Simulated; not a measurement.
# linear Zr chain: one chain at several levels of theory

How many channels does the linear Zr chain carry, and how sure is the answer?

Calculated with an electronic-structure code; DFT PBE, plane waves, PAW; relaxation of a chain's period, in the first sound run; inputs show where later runs differ.

This is a report of a sequence of runs, with most program output left out.

### 1. The starting structure

The cell holds 1 atom: 1 Zr. Its edges and angles: a = 7.500 Å, b = 7.500 Å, c = 3.255 Å, α = 90.0°, β = 90.0°, γ = 90.0°. Vacuum lies along a and b. The structure's axis is c.

### 2. Relaxing the period, level PBE, cutoff 420 eV

Band widths follow the bond lengths, so the chain is relaxed first. The atoms and the third cell vector are free; the box across stays fixed as vacuum. Moments are seeded so that a magnetic state can form if it lies lower. A Fermi-Dirac smearing is set since the result may be a metal. The pressure printed is a third of the stress's trace over the whole box, vacuum included; only the stress along the axis is relaxed.

input.yaml

```yaml
crystal:
  lattice:
    - [7.5, 0.0, 0.0]
    - [0.0, 7.5, 0.0]
    - [0.0, 0.0, 3.255]
  atoms:
    - { symbol: Zr, position: [0.5, 0.5, 0.0], spin: 1.0 }
magnetization:
  spin_polarized: true
kpoints:
  mp_grid: { grid: [1, 1, 25] }
scf:
  occupations: { method: fermi_dirac, width: 0.05 }
hamiltonian:
  xc: pbe
relax:
  cell: { fix: [a, b, alpha, beta, gamma] }
  max_steps: 60
```

On the command line:

```sh
> dft run input.yaml --threads 4 --pin off --max-ram 8192MiB --backend cpu --events-out ev --progress --plain --runs-dir out
```

Run time: 42 s. Hardware: 4 threads of Arm Neoverse N1, shared host; peak memory 0.44 GiB; 81 s of CPU time.

Relaxation path:

| step | energy less that of the first step (eV) | largest force component (eV/Å) | pressure (GPa) | volume (Å³) |
| --- | --- | --- | --- | --- |
| 1 | 0.0000 | 0.0000 | -1.19 | 183.09 |
| 2 | -0.1426 | 0.0000 | -0.97 | 174.40 |
| 3 | -0.3580 | 0.0000 | -1.81 | 165.47 |
| 4 | -0.5854 | 0.0000 | -1.50 | 156.54 |
| 5 | -0.7345 | 0.0000 | -0.85 | 147.62 |
| 6 | -0.7512 | 0.0000 | 0.00 | 140.33 |
| 7 | -0.7588 | 0.0000 | -0.32 | 142.79 |
| 8* | -0.7586 | 0.0000 | -0.32 | 142.79 |

Relaxation steps marked * repeat the geometry before them on a plane-wave basis chosen anew for their cell, so energy and pressure can jump there.

| cell as run | before | after | change |
| --- | --- | --- | --- |
| c (Å) | 3.255 | 2.539 | -22.0 % |

Final coordinates:

```
Zr
1.0
     7.50000    0.00000    0.00000
     0.00000    7.50000    0.00000
     0.00000    0.00000    2.53853
Zr
1
Direct
  0.50000 0.50000 0.00000
```

Numbers from this step:

```
energy at zero smearing    : -4180.1744 eV
total moment               : 0.5451 μB
absolute moment            : 0.5452 μB
cell length along the wire : 2.539 Å
```

Site moment by atom:

| atom | site moment (μB) |
| --- | --- |
| Zr1 | 0.236 |

The cell's length comes to 2.539 Å with an absolute moment of 0.55 μB a cell. That is -22 % against the start, more than a small adjustment.

The cell shrank by 22.0 % in its periodic edges.

### 3. Bands of the perfect wire, level PBE, cutoff 420 eV

This step: DFT PBE, plane waves, PAW; channels and complex bands of a perfect chain.

At the relaxed period the Bloch states of the perfect chain are found at each energy: those that move forward count the open channels, and those that decay describe how a disturbance dies away inside the wire itself. An energy step of 0.035 eV is under the 0.039 eV that the program asks for its thermal average at 300 K.

input.yaml

```yaml
crystal:
  lattice:
    - [7.5, 0.0, 0.0]
    - [0.0, 7.5, 0.0]
    - [0.0, 0.0, 2.5385322133]
  atoms:
    - { symbol: Zr, position: [0.5, 0.5, 0.0], spin: 0.24 }
magnetization:
  spin_polarized: true
kpoints:
  mp_grid: { grid: [1, 1, 32] }
  band_path: { path: ["Γ", Z], npoints: 60 }
scf:
  occupations: { method: fermi_dirac, width: 0.05 }
hamiltonian:
  xc: pbe
output:
  transmission:
    e_range: [-2, 2]
    de: 0.035
    kmesh: [1, 1]
    reduced_basis: true
    leads: [[0, 0]]
  dos: { projected: true, e_range: [-6, 4] }
  write_potential: true
  write_density: true
  volumetric_format: npy
  elf: true
```

Elapsed: 83 s, on 4 threads; peak memory 0.6 GiB; 3.1 min of CPU time.

Numbers from this step:

```
energy at zero smearing                                   : -4180.1738 eV
total moment                                              : 0.5052 μB
absolute moment                                           : 0.5054 μB
channels at the energy nearest the Fermi level, spin up   : 6
channels at the energy nearest the Fermi level, spin down : 4
conductance of the lead as this run defines it            : 4.970 G₀
band gap                                                  : 0 eV
```

Open channels of the lead against energy, zero at the Fermi level:

| energy (eV) | spin up | spin down |
| --- | --- | --- |
| -2.000 | 1 | 1 |
| -1.790 | 1 | 1 |
| -1.615 | 3 | 1 |
| -1.405 | 3 | 3 |
| -1.195 | 4 | 3 |
| -0.985 | 4 | 4 |
| -0.810 | 4 | 4 |
| -0.600 | 4 | 4 |
| -0.390 | 4 | 4 |
| -0.215 | 5 | 4 |
| -0.005 | 6 | 4 |
| 0.205 | 6 | 6 |
| 0.415 | 6 | 6 |
| 0.590 | 6 | 6 |
| 0.800 | 6 | 6 |
| 1.010 | 6 | 6 |
| 1.185 | 6 | 6 |
| 1.395 | 6 | 6 |
| 1.605 | 4 | 6 |
| 1.815 | 4 | 4 |

Spin up; the slowest values at each energy, most degenerate partners merged, listed up to 1.5 1/Å. Table of Im kz of the slowest decaying states by energy, zero at the Fermi level:

| energy (eV) | decay 1 (Å⁻¹) | decay 2 (Å⁻¹) | decay 3 (Å⁻¹) | decay 4 (Å⁻¹) |
| --- | --- | --- | --- | --- |
| -2.000 | 0.215 | 0.382 | 0.773 | 0.828 |
| -1.790 | 0.0929 | 0.309 | 0.727 | 0.785 |
| -1.615 | 0.236 | 0.686 | 0.746 | 1.05 |
| -1.405 | 0.111 | 0.633 | 0.697 | 1.02 |
| -1.195 | 0.574 | 0.643 | 0.995 | 1.12 |
| -0.985 | 0.506 | 0.583 | 0.965 | 1.10 |
| -0.810 | 0.441 | 0.527 | 0.939 | 1.07 |
| -0.600 | 0.344 | 0.449 | 0.907 | 1.05 |
| -0.390 | 0.201 | 0.351 | 0.873 | 1.02 |
| -0.215 | 0.238 | 0.844 | 0.997 | 1.16 |
| -0.005 | 0.807 | 0.968 | 1.14 | 1.28 |
| 0.205 | 0.767 | 0.938 | 1.11 | 1.26 |
| 0.415 | 0.724 | 0.908 | 1.08 | 1.24 |
| 0.590 | 0.685 | 0.881 | 1.06 | 1.22 |
| 0.800 | 0.634 | 0.849 | 1.03 | 1.20 |
| 1.010 | 0.574 | 0.814 | 1.000 | 1.17 |
| 1.185 | 0.513 | 0.785 | 0.974 | 1.15 |
| 1.395 | 0.404 | 0.748 | 0.943 | 1.13 |
| 1.605 | 0.280 | 0.709 | 0.910 | 1.10 |
| 1.815 | 0.315 | 0.667 | 0.876 | 1.08 |

Spin down; the slowest values at each energy, most degenerate partners merged, listed up to 1.5 1/Å. Table of Im kz of the slowest decaying states by energy, zero at the Fermi level:

| energy (eV) | decay 1 (Å⁻¹) | decay 2 (Å⁻¹) | decay 3 (Å⁻¹) | decay 4 (Å⁻¹) |
| --- | --- | --- | --- | --- |
| -2.000 | 0.279 | 0.474 | 0.855 | 0.876 |
| -1.790 | 0.203 | 0.414 | 0.815 | 0.837 |
| -1.615 | 0.1000 | 0.357 | 0.780 | 0.802 |
| -1.405 | 0.279 | 0.736 | 0.757 | 1.05 |
| -1.195 | 0.178 | 0.687 | 0.709 | 1.03 |
| -0.985 | 0.635 | 0.657 | 0.996 | 1.11 |
| -0.810 | 0.587 | 0.610 | 0.971 | 1.09 |
| -0.600 | 0.523 | 0.546 | 0.941 | 1.06 |
| -0.390 | 0.448 | 0.472 | 0.909 | 1.04 |
| -0.215 | 0.372 | 0.399 | 0.881 | 1.02 |
| -0.005 | 0.250 | 0.284 | 0.846 | 0.987 |
| 0.205 | 0.809 | 0.958 | 1.13 | 1.28 |
| 0.415 | 0.770 | 0.928 | 1.11 | 1.26 |
| 0.590 | 0.735 | 0.902 | 1.08 | 1.24 |
| 0.800 | 0.690 | 0.870 | 1.06 | 1.21 |
| 1.010 | 0.639 | 0.837 | 1.03 | 1.19 |
| 1.185 | 0.592 | 0.808 | 1.00 | 1.17 |
| 1.395 | 0.523 | 0.772 | 0.972 | 1.15 |
| 1.605 | 0.425 | 0.734 | 0.940 | 1.12 |
| 1.815 | 0.269 | 0.694 | 0.907 | 1.10 |

The electronic bands at the labelled points (eV, zero at the Fermi level):

| point | up 5 | up 6 | up 7 | up 8 | down 5 | down 6 | down 7 | down 8 |
| --- | --- | --- | --- | --- | --- | --- | --- | --- |
| Γ | -2.55 | -1.34 | -0.28 | -0.07 | -2.37 | -1.03 | 0.16 | 0.20 |
| halfway | -0.37 | 0.09 | 0.09 | 0.63 | -0.08 | 0.29 | 0.29 | 1.10 |
| Z | -1.74 | -1.74 | 1.87 | 2.01 | -1.56 | -1.56 | 2.32 | 2.38 |

Spin density in the ca plane at fractional y = 0.500, with atoms of Zr within 0.2 Å of it.

Ten even steps from '0' (0.000 e/Å³) to '9' (0.096 e/Å³), each cell a mean:
```
0000000000000
0000000000000
0000000000000
0000000000000
0000000000000
0000000000000
1111000000111
3221110011122
6542110011245
9852110011258
5432111111234
4332221122233
4422111111224
8742110011247
8742110011247
4322110011223
1111100001111
0000000000000
0000000000000
0000000000000
0000000000000
0000000000000
0000000000000
0000000000000
```
Columns run along c (2.5 Å), rows up along a (7.5 Å). Atoms in or near the plane, at fractional coordinates: Zr at (0.00, 0.50).

Electrostatic potential energy in the ca plane at fractional y = 0.500, with atoms of Zr within 0.2 Å of it. With pseudopotentials it is smooth inside the atoms' cores, unlike the true potential.

Ten even steps from '0' (-71 eV) to '9' (3 eV), each cell a mean:
```
9999999999999
9999999999999
9999999999999
9999999999999
9999999999999
9999999999999
9999999999999
8889999999988
7778899998877
3356788887653
0013678876310
0002578875200
0003578875300
1235788887532
6677899998776
8888999999888
9999999999999
9999999999999
9999999999999
9999999999999
9999999999999
9999999999999
9999999999999
9999999999999
```
Columns run along c (2.5 Å; values clipped at the 3rd and 97th percentile), rows up along a (7.5 Å). Atoms in or near the plane, at fractional coordinates: Zr at (0.00, 0.50).

Valence density in the ca plane at fractional y = 0.500, with atoms of Zr within 0.2 Å of it. It is the smooth field of the valence electrons, not physical close to the nuclei.

Ten even steps from '0' (0.0 e/Å³) to '9' (4.1 e/Å³), each cell a mean:
```
0000000000000
0000000000000
0000000000000
0000000000000
0000000000000
0000000000000
0000000000000
0000000000000
1110000000011
5542100001245
9985311113589
7897421124798
9996311113699
7763210012367
2211000000112
0000000000000
0000000000000
0000000000000
0000000000000
0000000000000
0000000000000
0000000000000
0000000000000
0000000000000
```
Columns run along c (2.5 Å), rows up along a (7.5 Å). Atoms in or near the plane, at fractional coordinates: Zr at (0.00, 0.50).

By hand: the program gives 6.8455 × 10^14 S/m² over the cell's cross-section of 56.25 Å² = 5.625 × 10^-19 m², so one cell conducts 3.851 × 10^-4 S. Divided by G0 = 2e²/h = 7.748 × 10^-5 S this is 4.97 G0, a resistance of 2.60 kΩ.

At the computed energy nearest the Fermi level there are 6 spin-up and 4 spin-down channels, and the thermal average gives 4.97 G₀.

### 4. Relaxation of atoms and period

This step: DFT RPBE, plane waves, PAW; relaxation of a chain's period.

The relaxation is repeated under another functional. RPBE strengthens the exchange enhancement and tends to longer, weaker bonds than PBE.

input.yaml, the sections that differ from step 3:

```yaml
crystal:
  lattice:
    - [7.5, 0.0, 0.0]
    - [0.0, 7.5, 0.0]
    - [0.0, 0.0, 3.255]
  atoms:
    - { symbol: Zr, position: [0.5, 0.5, 0.0], spin: 1.0 }
kpoints:
  mp_grid: { grid: [1, 1, 25] }
hamiltonian:
  xc: rpbe
relax:
  cell: { fix: [a, b, alpha, beta, gamma] }
  max_steps: 60
# magnetization, scf: as in step 3
# output: removed
```

Wall time 44 s (4 threads); peak memory 0.44 GiB.

The steps of the relaxation:

| step | energy less that of the first step (eV) | largest force component (eV/Å) | pressure (GPa) | volume (Å³) |
| --- | --- | --- | --- | --- |
| 1 | 0.0000 | 0.0000 | -1.08 | 183.09 |
| 2 | -0.1171 | 0.0000 | -0.88 | 175.22 |
| 3 | -0.2599 | 0.0000 | -1.61 | 166.30 |
| 4 | -0.4654 | 0.0000 | -1.36 | 157.37 |
| 5 | -0.5978 | 0.0000 | -0.73 | 148.45 |
| 6 | -0.6096 | 0.0000 | -0.08 | 142.66 |
| 7 | -0.6136 | 0.0000 | -0.30 | 144.47 |
| 8* | -0.6133 | 0.0000 | -0.30 | 144.47 |

Relaxation steps marked * repeat the geometry before them on a plane-wave basis chosen anew for their cell, so energy and pressure can jump there.

| cell as run | before | after | change |
| --- | --- | --- | --- |
| c (Å) | 3.255 | 2.568 | -21.1 % |

Final coordinates:

```cif
data_structure
_symmetry_space_group_name_H-M 'P 1'
_symmetry_Int_Tables_number 1
_cell_length_a 7.5000
_cell_length_b 7.5000
_cell_length_c 2.5683
_cell_angle_alpha 90.000
_cell_angle_beta 90.000
_cell_angle_gamma 90.000
_cell_volume 144.47
loop_
_atom_site_label
_atom_site_type_symbol
_atom_site_fract_x
_atom_site_fract_y
_atom_site_fract_z
_atom_site_occupancy
Zr1 Zr 0.50000 0.50000 0.00000 1
```

The cell's length comes to 2.568 Å, +1.2 % against the first run, with an absolute moment of 0.50 μB a cell. That is -21 % against the start, more than a small adjustment.

The cell shrank by 21.1 % in its periodic edges.

### 5. The perfect wire, level RPBE, cutoff 420 eV

This step: DFT RPBE, plane waves, PAW; channels and complex bands of a perfect chain.

The channels are counted again under RPBE, at the period that it gave.

input.yaml, the sections that differ from step 4:

```yaml
crystal:
  lattice:
    - [7.5, 0.0, 0.0]
    - [0.0, 7.5, 0.0]
    - [0.0, 0.0, 2.5682940468]
  atoms:
    - { symbol: Zr, position: [0.5, 0.5, 0.0], spin: 0.22 }
kpoints:
  mp_grid: { grid: [1, 1, 32] }
  band_path: { path: ["Γ", Z], npoints: 60 }
output:
  transmission:
    e_range: [-2, 2]
    de: 0.035
    kmesh: [1, 1]
    reduced_basis: true
    leads: [[0, 0]]
  dos: { projected: true, e_range: [-6, 4] }
# magnetization, scf, hamiltonian: as in step 4
# relax: removed
```

Run time: 56 s. Hardware: 4 threads; peak memory 0.54 GiB; 3.2 min of CPU time.

At the computed energy nearest the Fermi level there are 5 spin-up and 4 spin-down channels, and the thermal average gives 4.69 G₀.

### 6. Relaxation of atoms and period, cutoff 500 eV

This step: DFT r2SCAN, plane waves, PAW; relaxation of a chain's period.

The relaxation is repeated under another functional. r2SCAN also reads the kinetic-energy density; it often gives larger moments and wider gaps than PBE, at a higher cost. Against the first PBE run of this kind, the cutoff is 500 eV against 420.

input.yaml, the sections that differ from step 5:

```yaml
crystal:
  lattice:
    - [7.5, 0.0, 0.0]
    - [0.0, 7.5, 0.0]
    - [0.0, 0.0, 3.255]
  atoms:
    - { symbol: Zr, position: [0.5, 0.5, 0.0], spin: 1.0 }
kpoints:
  mp_grid: { grid: [1, 1, 25] }
hamiltonian:
  xc: r2scan
relax:
  cell: { fix: [a, b, alpha, beta, gamma] }
  max_steps: 60
# magnetization, scf: as in step 5
# output: removed
```

Wall time 42 s (4 threads); peak memory 0.82 GiB; 2.5 min of CPU time.

Relaxation path:

| step | energy less that of the first step (eV) | largest force component (eV/Å) | pressure (GPa) | volume (Å³) |
| --- | --- | --- | --- | --- |
| 1 | 0.0000 | 0.0000 | -1.00 | 183.09 |
| 2 | -0.0699 | 0.0000 | -0.79 | 176.88 |
| 3 | -0.1203 | 0.0000 | -0.36 | 167.96 |
| 4 | -0.1211 | 0.0000 | -0.28 | 166.69 |
| 5* | -0.1205 | 0.0000 | -0.28 | 166.69 |

Relaxation steps marked * repeat the geometry before them on a plane-wave basis chosen anew for their cell, so energy and pressure can jump there.

| cell as run | before | after | change |
| --- | --- | --- | --- |
| c (Å) | 3.255 | 2.963 | -9.0 % |

Final coordinates:

```
Zr
1.0
     7.50000    0.00000    0.00000
     0.00000    7.50000    0.00000
     0.00000    0.00000    2.96331
Zr
1
Direct
  0.50000 0.50000 0.00000
```

The cell's length comes to 2.963 Å, +16.7 % against the first run, with an absolute moment of 3.10 μB a cell.

### 7. Bands of the perfect wire, level r2SCAN, cutoff 500 eV

This step: DFT r2SCAN, plane waves, PAW; channels and complex bands of a perfect chain.

The channels are counted again under r2SCAN, at the period that it gave. Its window is narrower, to save time.

input.yaml, the sections that differ from step 6:

```yaml
crystal:
  lattice:
    - [7.5, 0.0, 0.0]
    - [0.0, 7.5, 0.0]
    - [0.0, 0.0, 2.9633136135]
  atoms:
    - { symbol: Zr, position: [0.5, 0.5, 0.0], spin: 1.64 }
kpoints:
  mp_grid: { grid: [1, 1, 27] }
  band_path: { path: ["Γ", Z], npoints: 60 }
output:
  transmission:
    e_range: [-0.7, 0.7]
    de: 0.035
    kmesh: [1, 1]
    reduced_basis: true
    leads: [[0, 0]]
  dos: { projected: true, e_range: [-6, 4] }
# magnetization, scf, hamiltonian: as in step 6
# relax: removed
```

Run time: 3 min. Hardware: 4 threads; peak memory 0.83 GiB.

Open channels of the lead against energy, zero at the Fermi level:

| energy (eV) | spin up | spin down |
| --- | --- | --- |
| -0.700 | 5 | 1 |
| -0.630 | 5 | 1 |
| -0.560 | 5 | 1 |
| -0.490 | 5 | 1 |
| -0.420 | 5 | 1 |
| -0.350 | 5 | 1 |
| -0.315 | 5 | 1 |
| -0.245 | 5 | 1 |
| -0.175 | 5 | 1 |
| -0.105 | 5 | 1 |
| -0.035 | 5 | 1 |
| 0.000 | 5 | 1 |
| 0.035 | 4 | 1 |
| 0.105 | 4 | 1 |
| 0.175 | 4 | 1 |
| 0.245 | 4 | 1 |
| 0.315 | 4 | 1 |
| 0.350 | 5 | 1 |
| 0.420 | 5 | 2 |
| 0.490 | 5 | 4 |
| 0.560 | 5 | 4 |
| 0.630 | 5 | 4 |
| 0.700 | 5 | 4 |

At the computed energy nearest the Fermi level there are 5 spin-up and 1 spin-down channels, and the thermal average gives 2.79 G₀.

### 8. Relaxation of atoms and period

This step: DFT PBEsol, plane waves, PAW; relaxation of a chain's period.

The relaxation is repeated under another functional. PBEsol weakens PBE's gradient terms and usually lands between LDA and PBE.

input.yaml, the sections that differ from step 7:

```yaml
crystal:
  lattice:
    - [7.5, 0.0, 0.0]
    - [0.0, 7.5, 0.0]
    - [0.0, 0.0, 3.255]
  atoms:
    - { symbol: Zr, position: [0.5, 0.5, 0.0], spin: 1.0 }
kpoints:
  mp_grid: { grid: [1, 1, 25] }
hamiltonian:
  xc: pbesol
relax:
  cell: { fix: [a, b, alpha, beta, gamma] }
  max_steps: 60
# magnetization, scf: as in step 7
# output: removed
```

Run time: 61 s. Hardware: 4 threads; peak memory 0.44 GiB; 85 s of CPU time.

Relaxation path:

| step | energy less that of the first step (eV) | largest force component (eV/Å) | pressure (GPa) | volume (Å³) |
| --- | --- | --- | --- | --- |
| 1 | 0.0000 | 0.0000 | -1.33 | 183.09 |
| 2 | -0.1683 | 0.0000 | -1.11 | 174.17 |
| 3 | -0.3847 | 0.0000 | -1.99 | 165.24 |
| 4 | -0.6441 | 0.0000 | -1.71 | 156.32 |
| 5 | -0.8325 | 0.0000 | -1.10 | 147.39 |
| 6 | -0.8794 | 0.0000 | -0.07 | 138.46 |
| 7 | -0.8846 | 0.0000 | -0.32 | 140.42 |
| 8 | -0.8846 | 0.0000 | -0.33 | 140.55 |
| 9* | -0.8844 | 0.0000 | -0.33 | 140.55 |

Relaxation steps marked * repeat the geometry before them on a plane-wave basis chosen anew for their cell, so energy and pressure can jump there.

| cell as run | before | after | change |
| --- | --- | --- | --- |
| c (Å) | 3.255 | 2.499 | -23.2 % |

Final coordinates:

```xyz
1
Lattice="7.5000 0.0000 0.0000 0.0000 7.5000 0.0000 0.0000 0.0000 2.4987" Properties=species:S:1:pos:R:3
Zr    3.7500    3.7500    0.0000
```

The cell's length comes to 2.499 Å, -1.6 % against the first run, with an absolute moment of 0.60 μB a cell. That is -23 % against the start, more than a small adjustment.

The cell shrank by 23.2 % in its periodic edges.

### 9. The wire at its relaxed period, level PBEsol, cutoff 420 eV

This step: DFT PBEsol, plane waves, PAW; channels and complex bands of a perfect chain.

The channels are counted again under PBEsol, at the period that it gave.

input.yaml, the sections that differ from step 8:

```yaml
crystal:
  lattice:
    - [7.5, 0.0, 0.0]
    - [0.0, 7.5, 0.0]
    - [0.0, 0.0, 2.4986834328]
  atoms:
    - { symbol: Zr, position: [0.5, 0.5, 0.0], spin: 0.26 }
kpoints:
  mp_grid: { grid: [1, 1, 33] }
  band_path: { path: ["Γ", Z], npoints: 60 }
output:
  transmission:
    e_range: [-2, 2]
    de: 0.035
    kmesh: [1, 1]
    reduced_basis: true
    leads: [[0, 0]]
  dos: { projected: true, e_range: [-6, 4] }
# magnetization, scf, hamiltonian: as in step 8
# relax: removed
```

Elapsed: 53 s, on 4 threads; peak memory 0.54 GiB; 2.7 min of CPU time.

At the computed energy nearest the Fermi level there are 6 spin-up and 4 spin-down channels, and the thermal average gives 5.00 G₀.

### 10. Comparing the runs

Times are for 4 threads of Arm Neoverse N1, shared host. The series side by side:

| no. | level | conductance of the lead as this run defines it (G₀) | absolute moment (μB) | time | memory (GiB) |
| --- | --- | --- | --- | --- | --- |
| 1 | PBE | 4.970 | 0.5054 | 83 s | 0.6 |
| 2 | RPBE | 4.691 | 0.4908 | 56 s | 0.54 |
| 3 | r2SCAN | 2.788 | 3.042 | 3 min | 0.83 |
| 4 | PBEsol | 4.999 | 0.6353 | 53 s | 0.54 |

[end of part 1 of 2]

[Logs are printed without paths, hosts, clocks, repeated set-up lines and the standing remarks that a program may print on its own settings, such as how far it seeks lower states.]

[Hosts, paths, dates, database ids (printed as entryN), source tags and the programs' standing remarks are cut or masked in the printed files.]
